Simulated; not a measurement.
The system is Nb wire along [100], 24 atoms a period.

The cell holds 24 atoms: 24 Nb. Its edges and angles: a = 16.730 Å, b = 16.730 Å, c = 3.229 Å, α = 90.0°, β = 90.0°, γ = 90.0°. Vacuum lies along a and b. The structure's axis is c.

```
Nb
1.0
    16.73000    0.00000    0.00000
     0.00000   16.73000    0.00000
     0.00000    0.00000    3.22936
Nb
24
Cartesian
  3.5425 4.9838 0.0000
  3.5449 8.3650 0.0000
  3.5425 11.7462 0.0000
  6.7043 5.0447 0.0000
  6.6835 8.3650 0.0000
  6.7043 11.6853 0.0000
  10.0257 5.0447 0.0000
  10.0465 8.3650 0.0000
  10.0257 11.6853 0.0000
  13.1875 4.9838 0.0000
  13.1851 8.3650 0.0000
  13.1875 11.7462 0.0000
  4.9838 3.5425 1.6147
  5.0447 6.7043 1.6147
  5.0447 10.0257 1.6147
  4.9838 13.1875 1.6147
  8.3650 3.5449 1.6147
  8.3650 6.6835 1.6147
  8.3650 10.0465 1.6147
  8.3650 13.1851 1.6147
  11.7462 3.5425 1.6147
  11.6853 6.7043 1.6147
  11.6853 10.0257 1.6147
  11.7462 13.1875 1.6147
```

Level of theory: DFT PBE, plane waves, PAW; bands of a perfect wire; PAW set soft_1. Run with cutoff 420 eV, 1×1×25 k-mesh, Fermi-Dirac occupations, smearing width 0.05 eV, PAW set soft 1.

**Question.** What does the calculation give for the electronic bands?

An even count of 312 valence electrons could fill 156 bands, but bands overlap in energy here, so the system is a metal. Of the bands kept, 11 cross the Fermi level on this path.

Electronic bands along the path, in eV, zero at the Fermi level; # counts the bands kept:

| point | #45 | #46 | #47 | #48 | #49 | #50 | #51 | #52 |
| --- | --- | --- | --- | --- | --- | --- | --- | --- |
| Γ | 0.04 | 0.07 | 0.17 | 0.17 | 0.17 | 0.19 | 0.21 | 0.26 |
| halfway | -0.47 | -0.39 | -0.28 | -0.28 | -0.26 | -0.11 | -0.11 | -0.04 |
| Z | -0.14 | -0.14 | 0.19 | 0.19 | 0.40 | 0.40 | 0.62 | 0.62 |

The run (SCF, bands and DOS, PBE, Nb, 24 atoms, k-mesh 1×1×25, cutoff 420 eV) took 3.4 min on 4 threads of Intel Xeon Platinum 8375C at 2.90GHz (Ice Lake), shared host.

[Logs are printed without paths, hosts, clocks, repeated set-up lines and the standing remarks that a program may print on its own settings, such as how far it seeks lower states.]

[Hosts, paths, dates, database ids (printed as entryN), source tags and the programs' standing remarks are cut or masked in the printed files.]
